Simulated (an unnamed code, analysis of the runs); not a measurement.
# Scatterers in a linear Ag chain, part 3 of 6

Aim: how strongly do single defects scatter electrons in this chain?

unnamed code; DFT PBE, plane waves, PAW; relaxation of a chain's period (the session's first sound run).

So far. Step 3 (Bands of the perfect wire): At the computed energy nearest the Fermi level there are 1 channel a spin, and the thermal average gives 1.000 G₀. Step 4 (Relaxation of the scattering region, 13 atoms, spin …): The largest force component on a free atom ends at 0.012 eV/Å, under the limit of 0.03. F ends nearest to Ag at 2.29 Å, Ag at 2.35 Å and Ag at 2.35 Å. 3 atoms of the wire itself, hydrogen apart, moved by over 0.45 Å, up to 1.41 Å.

## Step 5: The open system, 13 atoms, spin none, defect F placed at the side, top site

This step: DFT PBE, plane waves, PAW; transmission of a junction in a chain (unnamed code).

The cell is now read as a scatterer between two semi-infinite leads, named by two sites one period apart. The scattering states in its self-consistent potential are matched to the leads' states at each energy. One point across is taken, as for a wire in vacuum.

input.yaml

```yaml
crystal:
  lattice:
    - [7.5, 0.0, 0.0]
    - [0.0, 7.5, 0.0]
    - [0.0, 0.0, 31.8372231622]
  atoms:
    - { symbol: Ag, position: [0.5, 0.5, 0.0] }
    - { symbol: Ag, position: [0.5, 0.5, 0.083333333] }
    - { symbol: Ag, position: [0.5, 0.5, 0.166666667] }
    - { symbol: Ag, position: [0.5, 0.5, 0.25] }
    - { symbol: Ag, position: [0.5, 0.4834226044, 0.3428565019] }
    - { symbol: Ag, position: [0.5, 0.54260526, 0.4282588506] }
    - { symbol: Ag, position: [0.5, 0.3122253768, 0.5] }
    - { symbol: Ag, position: [0.5, 0.54260526, 0.5717411494] }
    - { symbol: Ag, position: [0.5, 0.4834226044, 0.6571434981] }
    - { symbol: Ag, position: [0.5, 0.5, 0.75] }
    - { symbol: Ag, position: [0.5, 0.5, 0.833333333] }
    - { symbol: Ag, position: [0.5, 0.5, 0.916666667] }
    - { symbol: F, position: [0.5, 0.6174306511, 0.5] }
kpoints:
  mp_grid: { grid: [1, 1, 4] }
scf:
  occupations: { method: fermi_dirac, width: 0.05 }
hamiltonian:
  xc: pbe
output:
  transmission:
    e_range: [-2, 2]
    de: 0.035
    kmesh: [1, 1]
    reduced_basis: true
    leads: [[11, 0]]
  dos: { projected: true, e_range: [-4, 3] }
  write_potential: true
  write_density: true
  volumetric_format: npy
  elf: true
```

On the command line:

```bash
$ dft run input.yaml --threads 4 --pin off --max-ram 8192MiB --backend cpu --events-out ev --progress --plain --runs-dir out
```

Numbers of over 12 decimals in the logs are rounded to 6 here.

The log of the run:

```text
[...]
Crystal: 13 atoms, lattice volume = 1790.844 Å³
Basis set: ecut = 420 eV, 35075 PW (Γ)
Bands: 141, of which v1, the nominal top of the filled ones, is band 118 counted from 1 (117 counted from 0)
Symmetry: 4 space group operations
[...]
k-points: 3 of 4
[...]
SCF iter   1: F=—  HF=-91878.468293 eV  |F-HF|=—  |Δ(HF+E_count)|=         —  Δρ=1.60e-3  dr2=1.76e-1  ethr=1.77e-3  ⟨swp⟩=7.7  Hψ=1864  notcnv=0  defer=4
[...]
SCF iter   8: F=-91878.477566 eV  HF=-91878.477566 eV  |F-HF|=7.05e-8  |Δ(HF+E_count)|=   2.53e-6  Δρ=2.35e-6  dr2=9.62e-8  ethr=4.26e-11  ⟨swp⟩=11.0  Hψ=1774  notcnv=0
SCF 1 converged in 8 iterations: F = -91878.477566 eV  dr2 = 9.62e-8
[...]
transmission: 40 of 240 steps passed
transmission: 80 of 240 steps passed
[...]
transmission: 240 of 240 steps passed
WARN: The output density's exchange-correlation potential varies sharply where the density is thin. Do not read a vacuum level from v_tot or v_xc, or from such a field of the output density. On a cell that repeats whose density bears no net charge and no dipole along the vacuum's axis use v_es (v_loc + v_h of the components); under efield.dipole_correction with no amplitude use v_es + v_field, which holds any externa [...]
SCF converged after 8 iterations
Free energy (F): -91878.477566 eV
[...]
Internal energy: -91878.427425 eV  (E = F + TS)
E sigma→0 (E₀):  -91878.452496 eV
Entropy (-TS):   -0.050141 eV (-3.857 meV/atom)
Fermi energy:    -2.515476 eV
[...]
--- Band table (eV) ---
  k-point 0: bands = [... 114 lower, -3.3218, -3.0581, -2.9676, -2.3855, -2.2286, -1.3797, -1.1407, -0.2209, ... 19 higher]
  k-point 1: bands = [... 114 lower, -3.2966, -3.1288, -2.8790, -2.5178, -2.0671, -1.5667, -0.9627, -0.3114, ... 19 higher]
  k-point 2: bands = [... 114 lower, -3.2579, -3.1888, -2.7878, -2.6309, -1.8384, -1.8120, -0.8130, -0.4250, ... 19 higher]
--- Transmission ---
  basis      : 497 plane waves across, 40 finite elements along
  points     : 1, standing for a mesh of 1 x 1
  unconverged: the k-mesh may be too coarse, since an axis without vacuum has one point: set a kmesh with more there, and mesh_tolerance
[...]
crystal 0  : Ag1, at the sites [11, 0], period 2.6531 Å, over 18.57 Å; its Hamiltonian steps by up to 21.4 meV
[...]
filled         : 3.4 meV under the level at which it is neutral
    channels       : 1.000000e0 a spin
[...]
junction   : crystal 0 to crystal 0, 0.63 to 29.81 Å
    transmission   : 6.108308e-1 a spin
    error estimate : 6.902989e-5 a spin from the reduction of the transverse basis, at the most 8.254695e-4 at -1.860000 eV
    conductance    : 8.4700e13 S/m² at 300 K (8.4747e13 on every other energy)
    error estimate : 0.1 % from the energy spacing and 0.0 % from band edges of the leads and from resonances (wavevectors taken as independent; lower de), 0.0 % from the reduction of the transverse basis, 2.1 % from the steps of its leads' Hamiltonians or their offsets (lay more layers), 0.2 % from the distance to neutral
    resistance     : 4.5466e-3 Ω µm² beyond half of each lead's own
```

Run time: 41 s. Hardware: 4 threads of Arm Neoverse V2, shared host; peak memory 2.9 GiB; 2.6 min of CPU time.

Numbers from this step:

- energy at zero smearing: -91878.4525 eV
- transmission at the energy nearest the Fermi level, one spin: 0.6108
- step of the lead's Hamiltonian: 21.4 meV
- conductance of the junction: 0.6149 G₀

Transmission, one spin against energy, zero at the Fermi level:

```tsv
energy (eV)	transmission, one spin
-2.000	0.414
-1.895	0.723
-1.860	0.843
-1.790	0.0217
-1.685	0
-1.615	0
-1.510	0
-1.405	0
-1.300	0
-1.195	0
-1.090	1.7e-4
-0.985	0.00676
-0.915	0.0330
-0.810	0.259
-0.705	0.648
-0.600	0.741
-0.495	0.710
-0.390	0.659
-0.285	0.618
-0.215	0.601
-0.110	0.593
-0.005	0.611
0.100	0.654
0.205	0.723
0.310	0.810
0.415	0.901
0.485	0.952
0.590	0.996
0.625	1.000
0.695	0.992
0.800	0.947
0.905	0.881
1.010	0.809
1.115	0.741
1.185	0.700
1.290	0.644
1.395	0.593
1.500	0.545
1.605	0.498
1.710	0.449
1.815	0.397
1.885	0.362
```

Table of open channels of the lead, one spin by energy, zero at the Fermi level:

```tsv
energy (eV)	open channels of the lead, one spin
-2.00	3
-1.90	1
-1.79	1
-1.69	0
-1.58	0
-1.48	0
-1.37	0
-1.23	0
-1.12	0
-1.02	1
-0.92	1
-0.81	1
-0.70	1
-0.60	1
-0.49	1
-0.39	1
-0.28	1
-0.18	1
-0.07	1
-0.01	1
0.07	1
0.17	1
0.28	1
0.38	1
0.48	1
0.59	1
0.69	1
0.80	1
0.91	1
1.01	1
1.11	1
1.22	1
1.36	1
1.47	1
1.57	1
1.68	1
1.78	1
1.89	1
1.99	1
```

Projected DOS an atom over height of the atomic layer and energy from the Fermi level. Layers: Ag Ag Ag Ag Ag Ag AgF Ag Ag Ag Ag Ag (hydrogen named only where alone); broadened by a Gaussian of 0.15 eV, since few k-points sample the long cell.

Values in states/eV, 22 rows by 12 columns, each cell a mean:
```
 0.1  0.2  0.3  0.1  0.1  0.3  0.2  0.3  0.1  0.1  0.3  0.2
 0.3  0.1  0.2  0.3  0.1  0.2  0.3  0.2  0.1  0.3  0.2  0.1
 0.5  0.2  0.3  0.4  0.2  0.3  0.4  0.3  0.2  0.4  0.3  0.2
 0.4  0.2  0.3  0.3  0.3  0.2  0.5  0.2  0.3  0.3  0.3  0.2
 0.3  0.2  0.3  0.3  0.3  0.2  0.5  0.2  0.3  0.3  0.3  0.2
 0.2  0.6  0.2  0.6  0.2  0.3  0.3  0.3  0.2  0.6  0.2  0.6
 0.3  0.6  0.3  0.6  0.3  0.4  0.3  0.4  0.3  0.6  0.3  0.6
 0.7  0.4  0.7  0.5  0.7  0.6  0.3  0.6  0.7  0.5  0.7  0.4
 0.7  0.7  0.7  0.7  1.5  0.8  0.3  0.8  1.5  0.7  0.7  0.7
 1.0  1.1  1.2  1.3  1.4  0.5  0.2  0.5  1.4  1.3  1.2  1.1
 1.0  1.0  1.0  0.7  0.4  0.1  0.0  0.1  0.4  0.7  1.0  1.0
 0.3  0.2  0.2  0.1  0.0  0.0  0.0  0.0  0.0  0.1  0.2  0.2
 0.8  0.8  0.6  0.4  0.3  0.6  0.2  0.6  0.3  0.4  0.6  0.8
 2.7  2.7  2.6  1.7  1.7  2.7  1.2  2.7  1.7  1.7  2.6  2.7
 2.7  3.2  4.1  2.9  4.2  4.7  2.0  4.7  4.2  2.9  4.1  3.2
 6.4  4.8  6.8  5.4  9.2  4.9  2.0  4.9  9.2  5.4  6.8  4.8
10.3  9.2  9.2 10.7 10.7  8.2  3.7  8.2 10.7 10.7  9.2  9.2
 5.3  7.4  4.8  7.9  5.5  7.9  3.5  7.9  5.5  7.9  4.8  7.4
 2.7  2.7  2.4  3.9  3.9  3.5  2.3  3.5  3.9  3.9  2.4  2.7
 2.6  3.0  3.5  3.0  2.2  2.2  3.0  2.2  2.2  3.0  3.5  3.0
 3.0  3.0  2.5  1.8  1.2  2.6  4.0  2.6  1.2  1.8  2.5  3.0
 1.5  0.7  0.7  1.1  0.7  1.6  3.5  1.6  0.7  1.1  0.7  0.7
```
Columns: height of the atomic layer (Å) from 0 to 29.2 (not evenly spaced); rows upwards: energy from the Fermi level (eV) from -3.98 to 1.47.

Valence density in the cb plane at fractional x = 0.500, with atoms of Ag and F within 0.2 Å of it. It is the smooth field of the valence electrons, not physical close to the nuclei.

Values in e/Å³, 11 rows by 16 columns, each cell a mean:
```
 0  0  0  0  0  0  0  0  0  0  0  0  0  0  0  0
 0  0  0  0  0  0  0  0  0  0  0  0  0  0  0  0
 0  0  0  0  0  0  0  0  0  0  0  0  0  0  0  0
 0  0  0  0  0  1  1  1  4  0  1  0  0  0  0  0
 5  0  1  3  0  8  6  2  5  2 12  1  2  3  0  3
13  1  5 12  1  6  5  0  0  1  9  1  6 11  0  6
 2  0  1  4  0  0  0  2  4  0  1  0  2  3  0  1
 0  0  0  0  0  0  0  5 12  0  0  0  0  0  0  0
 0  0  0  0  0  0  0  1  3  0  0  0  0  0  0  0
 0  0  0  0  0  0  0  0  0  0  0  0  0  0  0  0
 0  0  0  0  0  0  0  0  0  0  0  0  0  0  0  0
```
Columns run along c (16.0 Å, from fractional 0.25 to 0.75 of the cell), rows up along b (7.5 Å). Atoms in or near the plane, at fractional coordinates: Ag at (0.25, 0.50), Ag at (0.34, 0.48), Ag at (0.43, 0.54), Ag at (0.50, 0.31), Ag at (0.57, 0.54), Ag at (0.66, 0.48), Ag at (0.75, 0.50), F at (0.50, 0.62).

ELF in the cb plane at fractional x = 0.500, with atoms of Ag and F within 0.2 Å of it. It is the smooth field of the valence electrons, not physical close to the nuclei.

Ten even steps from '0' (0.01) to '9' (0.82), each cell a mean:
```
00000000000000000000000000000000000000000000
00000000000000000000000000000000000000000000
00000000010000000000000000000000000110000000
11000001111100000000012100000000011111000001
11110011111111111100245420001111111111100111
21111111222111122101589851012211112221111111
22211112222211244311798981134421122222111122
44321123332222467621786881257642222343211234
77521135664223689741598961479863224665311257
99631147986322589741256521479863236897411368
88631147996322466531111111356642236897411258
65421135765222233321245421233322224675311245
33211123443222222212478752122222223443211123
22111112222222222112589852112222222222111112
11110111111111111112478752111111111111110111
11100011111111111011345431101111111111100011
11000000111100000001122211000000011110000001
00000000000000000000111110000000000000000000
00000000000000000000000000000000000000000000
00000000000000000000000000000000000000000000
```
Columns run along c (16.0 Å, from fractional 0.25 to 0.75 of the cell), rows up along b (7.5 Å). Atoms in or near the plane, at fractional coordinates: Ag at (0.25, 0.50), Ag at (0.34, 0.48), Ag at (0.43, 0.54), Ag at (0.50, 0.31), Ag at (0.57, 0.54), Ag at (0.66, 0.48), Ag at (0.75, 0.50), F at (0.50, 0.62).

Electrostatic potential energy in the cb plane at fractional x = 0.500, with atoms of Ag and F within 0.2 Å of it. With pseudopotentials it is smooth inside the atoms' cores, unlike the true potential.

Values in eV, 11 rows by 16 columns, each cell a mean:
```
  3   3   3   3   2   2   2   3   3   2   2   2   3   3   3   3
  2   3   3   3   2   2   2   3   3   3   2   2   3   3   3   2
  2   2   2   2   2   1   1   3   2   2   1   2   2   2   2   2
 -3   1   1   0   1 -10  -8  -9 -22  -2 -13  -2   1   0   1  -1
-28  -4 -11 -21  -4 -32 -27 -13 -27 -13 -38 -11 -13 -20  -2 -19
-38  -7 -24 -37  -7 -28 -24  -2  -3 -12 -34 -10 -26 -36  -5 -28
-19  -2 -13 -24  -2  -5  -5 -15 -25  -4  -7  -1 -14 -23  -2 -12
  0   1   0  -1   2   2   0 -25 -37  -5   1   2   0  -1   1   1
  2   2   2   2   2   2   1 -12 -21  -1   2   2   2   2   2   2
  3   3   2   2   3   2   2   0  -1   1   2   3   3   2   2   3
  3   3   3   3   3   2   2   2   2   2   2   2   3   3   3   3
```
Columns run along c (16.0 Å, from fractional 0.25 to 0.75 of the cell; values clipped at the 3rd and 97th percentile), rows up along b (7.5 Å). Atoms in or near the plane, at fractional coordinates: Ag at (0.25, 0.50), Ag at (0.34, 0.48), Ag at (0.43, 0.54), Ag at (0.50, 0.31), Ag at (0.57, 0.54), Ag at (0.66, 0.48), Ag at (0.75, 0.50), F at (0.50, 0.62).

By hand: the program gives 8.4700 × 10^13 S/m² over the cell's cross-section of 56.25 Å² = 5.625 × 10^-19 m², so one cell conducts 4.764 × 10^-5 S. Divided by G0 = 2e²/h = 7.748 × 10^-5 S this is 0.615 G0, a resistance of 21.0 kΩ.

The conductance is 0.615 G₀, with 1 channel a spin open in the lead. The lead's Hamiltonian steps by 21.4 meV, which the program lets pass, though it counts in the error estimate.

## Step 6: Conductance and thermopower from T(E), 13 atoms

This step: Landauer integrals over the computed T(E), interpolated linearly between its energies (analysis of the runs above).

Conductance and thermopower are moments of T(E) over the thermal window; sliding the window along E stands for a gate that leaves T(E) rigid.

Numbers from this step:

```yaml
conductance_at_300_k_interpolated_from_t_e: 0.6151 G₀
thermopower_at_300_k: -3.589 μV/K
lorenz_number_over_l0: 1.012
```

T(E) held rigid; rough near sharp steps of T(E). Table of conductance at 300 K by shift of the leads' level:

```tsv
shift of the leads' level (eV)	conductance at 300 K (G₀)
-1.00	0.00907
-0.85	0.164
-0.75	0.487
-0.60	0.728
-0.50	0.710
-0.35	0.643
-0.25	0.610
-0.10	0.597
0.00	0.615
0.15	0.686
0.25	0.760
0.40	0.887
0.50	0.956
0.65	0.994
0.75	0.969
0.90	0.883
1.00	0.816
1.15	0.721
1.25	0.665
1.40	0.591
1.50	0.545
1.65	0.477
```

T(E) held rigid; rough near sharp steps of T(E). The thermopower at 300 K by shift of the leads' level:

```tsv
shift of the leads' level (eV)	thermopower at 300 K (μV/K)
-1.00	-193
-0.90	-141
-0.80	-75.8
-0.75	-46.8
-0.65	-10.7
-0.55	1.86
-0.45	4.81
-0.35	4.53
-0.25	2.88
-0.20	1.75
-0.10	-0.869
0.00	-3.59
0.10	-5.94
0.20	-7.47
0.30	-7.75
0.35	-7.36
0.45	-5.52
0.55	-2.68
0.65	0.455
0.75	3.12
0.85	4.92
0.90	5.47
1.00	6.01
1.10	6.06
1.20	5.90
1.30	5.76
1.40	5.79
1.45	5.90
1.55	6.35
1.65	7.15
```

The two levels move by half the bias each and T(E) is held rigid. Table of current from the zero-bias T(E) by bias:

```tsv
bias (V)	current from the zero-bias T(E) (μA)
0.000	0
0.100	4.77
0.200	9.59
0.300	14.5
0.400	19.5
0.500	24.8
0.600	30.2
0.700	35.8
0.800	41.7
0.900	47.8
1.000	54.2
1.100	60.7
1.200	67.4
1.300	74.0
1.400	80.4
1.500	86.4
1.600	91.6
1.700	96.2
1.800	100
1.900	104
2.000	107
```

By hand, Mott's formula: S = −(π²k²T/3e) d ln T/dE, and π²k²T/3e = 7.33 μV/K × eV at 300 K. The computed T is 0.596 at -0.075 eV and 0.637 at +0.065 eV, so d ln T/dE ≈ 0.470 per eV and S ≈ -3.44 μV/K, against -3.59 from the integrals.

The thermopower is -3.59 μV/K. The Lorenz ratio is 1.01, where the Wiedemann-Franz law gives 1. Moving the level by up to 0.1 eV either way gives -5.9 to -0.87 μV/K.

## Step 7: Relaxing the junction, 13 atoms, spin none, defect C set into the chain

This step: DFT PBE, plane waves, PAW; relaxation of a junction in a chain, ends held (unnamed code).

System of this step: linear Ag chain, C set into the chain. The cell holds 13 atoms: 12 Ag and 1 C. Cell: a = 7.500 Å, b = 7.500 Å, c = 33.339 Å, α = 90.0°, β = 90.0°, γ = 90.0°. Regions: held atoms, 7 atoms (7 Ag); free atoms, 6 atoms (5 Ag and 1 C). Vacuum lies along a and b. The structure's axis is c.

6 atoms at the defect are free to relax, while 7 stay where the perfect chain has them, so that the ends still repeat as a lead.

input.yaml

```yaml
crystal:
  lattice:
    - [7.5, 0.0, 0.0]
    - [0.0, 7.5, 0.0]
    - [0.0, 0.0, 33.3392231622]
  atoms:
    - { symbol: Ag, position: [0.5, 0.5, 0.0] }
    - { symbol: Ag, position: [0.5, 0.5, 0.079578997] }
    - { symbol: Ag, position: [0.5, 0.5, 0.159157993] }
    - { symbol: Ag, position: [0.5, 0.5, 0.23873699] }
    - { symbol: Ag, position: [0.5, 0.5, 0.318315987] }
    - { symbol: Ag, position: [0.5, 0.5, 0.397894984] }
    - { symbol: Ag, position: [0.5, 0.5, 0.47747398] }
    - { symbol: Ag, position: [0.5, 0.5, 0.602105016] }
    - { symbol: Ag, position: [0.5, 0.5, 0.681684013] }
    - { symbol: Ag, position: [0.5, 0.5, 0.76126301] }
    - { symbol: Ag, position: [0.5, 0.5, 0.840842007] }
    - { symbol: Ag, position: [0.5, 0.5, 0.920421003] }
    - { symbol: C, position: [0.5, 0.5, 0.540447853] }
kpoints:
  mp_grid: { grid: [1, 1, 2] }
scf:
  occupations: { method: fermi_dirac, width: 0.05 }
hamiltonian:
  xc: pbe
relax:
  constraints: [{ sites: [0, 1, 2, 3, 9, 10, 11] }]
  f_tol: 0.03
  max_steps: 40
```

The log of the run:

```text
[...]
Crystal: 13 atoms, lattice volume = 1875.331 Å³
Basis set: ecut = 420 eV, 36679 PW (Γ), exchange–correlation on 108×108×450 points (8 copies of the dense FFT grid, shifted against one another)
Bands: 140, of which v1, the nominal top of the filled ones, is band 116 counted from 1 (115 counted from 0)
Symmetry: 8 space group operations
[...]
k-points: 2
[...]
SCF iter   1: F=—  HF=-91315.938089 eV  |F-HF|=—  |Δ(HF+E_count)|=         —  Δρ=3.94e-3  dr2=9.37e-1  ethr=1.77e-3  ⟨swp⟩=7.5  Hψ=1206  notcnv=0  defer=3
[...]
SCF iter  10: F=-91315.892754 eV  HF=-91315.892768 eV  |F-HF|=1.38e-5  |Δ(HF+E_count)|=   4.27e-6  Δρ=1.95e-5  dr2=2.09e-5  ethr=9.70e-9  ⟨swp⟩=4.0  Hψ=888  notcnv=0
SCF 1 converged in 10 iterations: F = -91315.892754 eV  dr2 = 2.09e-5
[...]
relax step   1: F+E_penalty+E_count = -91315.89275389 eV  Δ(F+E_penalty+E_count) = +0.000e0 eV  max|allowed force component| = 1.090e0 eV/Å  Δτ_max = 0.0000 Å  (10 SCF iters, dr2 threshold 2.25e-5 eV, accepted)
[...]
SCF iter   8: F=-91315.984284 eV  HF=-91315.984317 eV  |F-HF|=3.29e-5  |Δ(HF+E_count)|=   2.48e-5  Δρ=4.08e-5  dr2=7.01e-5  ethr=3.20e-8  ⟨swp⟩=3.0  Hψ=928  notcnv=0
SCF 2 converged in 8 iterations: F = -91315.984284 eV  dr2 = 7.01e-5
relax step   2: F+E_penalty+E_count = -91315.98428394 eV  Δ(F+E_penalty+E_count) = -9.153e-2 eV  max|allowed force component| = 5.080e-1 eV/Å  Δτ_max = 0.0699 Å  (8 SCF iters, dr2 threshold 7.42e-5 eV, accepted)
SCF iter   1: F=—  HF=-91316.013747 eV  |F-HF|=—  |Δ(HF+E_count)|=         —  Δρ=1.53e-3  dr2=6.25e-2  ethr=2.57e-4  ⟨swp⟩=6.0  Hψ=588  notcnv=0  defer=24
[...]
SCF iter   9: F=-91316.002816 eV  HF=-91316.002825 eV  |F-HF|=8.62e-6  |Δ(HF+E_count)|=   1.36e-6  Δρ=1.67e-5  dr2=1.52e-5  ethr=6.95e-9  ⟨swp⟩=3.0  Hψ=923  notcnv=0
SCF 3 converged in 9 iterations: F = -91316.002816 eV  dr2 = 1.52e-5
[...]
relax step   3: F+E_penalty+E_count = -91316.00281627 eV  Δ(F+E_penalty+E_count) = -1.853e-2 eV  max|allowed force component| = 9.618e-2 eV/Å  Δτ_max = 0.0531 Å  (9 SCF iters, dr2 threshold 1.61e-5 eV, accepted)
SCF iter   1: F=—  HF=-91316.004812 eV  |F-HF|=—  |Δ(HF+E_count)|=         —  Δρ=2.01e-4  dr2=1.09e-3  ethr=3.85e-6  ⟨swp⟩=3.0  Hψ=500  notcnv=0  defer=24
[...]
SCF iter  12: F=-91316.003280 eV  HF=-91316.003280 eV  |F-HF|=4.66e-8  |Δ(HF+E_count)|=   1.83e-8  Δρ=1.43e-6  dr2=7.12e-8  ethr=4.31e-11  ⟨swp⟩=3.0  Hψ=921  notcnv=0
SCF 4 converged in 12 iterations: F = -91316.003280 eV  dr2 = 7.12e-8
relax step   4: F+E_penalty+E_count = -91316.00327985 eV  Δ(F+E_penalty+E_count) = -4.636e-4 eV  max|allowed force component| = 1.712e-3 eV/Å  Δτ_max = 0.0061 Å  (12 SCF iters, accepted)
SCF converged after 12 iterations
Free energy (F): -91316.003280 eV
[...]
Internal energy: -91315.858751 eV  (E = F + TS)
E sigma→0 (E₀):  -91315.931015 eV
Entropy (-TS):   -0.144529 eV (-11.118 meV/atom)
Fermi energy:    -2.621550 eV
[...]
--- Forces (eV/Å), atoms counted from 1 ---
  atom   1  Ag     0.00000000     0.00000000    -0.00904328
  atom   2  Ag    -0.00000000     0.00000000     0.00812613
  atom   3  Ag    -0.00000000     0.00000000    -0.00551434
  atom   4  Ag    -0.00000000     0.00000000     0.14762004
  atom   5  Ag    -0.00000000     0.00000000    -0.00011685
  atom   6  Ag    -0.00000000     0.00000000    -0.00124431
  atom   7  Ag    -0.00000000     0.00000000     0.00171222
  atom   8  Ag    -0.00000000     0.00000000     0.00101418
  atom   9  Ag     0.00000000     0.00000000    -0.00070159
  atom  10  Ag     0.00000000     0.00000000    -0.13186839
  atom  11  Ag    -0.00000000     0.00000000    -0.02193106
  atom  12  Ag     0.00000000     0.00000000     0.01181068
  atom  13  C      0.00000000     0.00000000     0.00021656
  max |Σ_I F_I| component: 8.00e-5 eV/Å
--- Relaxed structure (4 steps of the walk, 4 accepted, 0 SCFs on fresh bases) ---
  F+E_penalty+E_count = -91316.00327985 eV   max|allowed force component| = 1.712e-3 eV/Å
  atoms:
    - { symbol: Ag, position: [0.5, 0.5, 0.0] }
    - { symbol: Ag, position: [0.5, 0.5, 0.079578997] }
    - { symbol: Ag, position: [0.5, 0.5, 0.159158] }
    - { symbol: Ag, position: [0.5, 0.5, 0.238737] }
    - { symbol: Ag, position: [0.5, 0.5, 0.319384] }
    - { symbol: Ag, position: [0.5, 0.5, 0.400354] }
    - { symbol: Ag, position: [0.5, 0.5, 0.480983] }
    - { symbol: Ag, position: [0.5, 0.5, 0.599593] }
    - { symbol: Ag, position: [0.5, 0.5, 0.680230] }
    - { symbol: Ag, position: [0.5, 0.5, 0.761263] }
    - { symbol: Ag, position: [0.5, 0.5, 0.840842] }
    - { symbol: Ag, position: [0.5, 0.5, 0.920421] }
    - { symbol: C, position: [0.5, 0.5, 0.540288] }
```

Run time: 29 s. Hardware: 4 threads; peak memory 2.5 GiB; 1.9 min of CPU time.

Relaxation path:

```tsv
step	energy less that of the first step (eV)	largest force component (eV/Å)
1	0.0000	1.0896
2	-0.0915	0.5080
3	-0.1101	0.0962
4	-0.1105	0.0017
```

Forces are held to the 8 operations that the run works with; a distortion that breaks them can't arise in this run.

The atoms that moved most (Å):

```tsv
atom	dx	dy	dz	length
Ag7	0.000	0.000	0.117	0.117
Ag8	0.000	0.000	-0.084	0.084
Ag6	0.000	0.000	0.082	0.082
Ag9	0.000	0.000	-0.048	0.048
Ag5	0.000	0.000	0.036	0.036
C13	0.000	0.000	-0.005	0.005
```

Numbers from this step:

* energy at zero smearing: -91315.9310 eV

The largest force component on a free atom ends at 0.002 eV/Å, under the limit of 0.03. C ends nearest to Ag at 1.98 Å and Ag at 1.98 Å.

(Part 3 of 6 ends here.)

[Logs are printed without paths, hosts, clocks, repeated set-up lines and the standing remarks that a program may print on its own settings, such as how far it seeks lower states.]

[Hosts, paths, dates, database ids (printed as entryN), source tags and the programs' standing remarks are cut or masked in the printed files.]
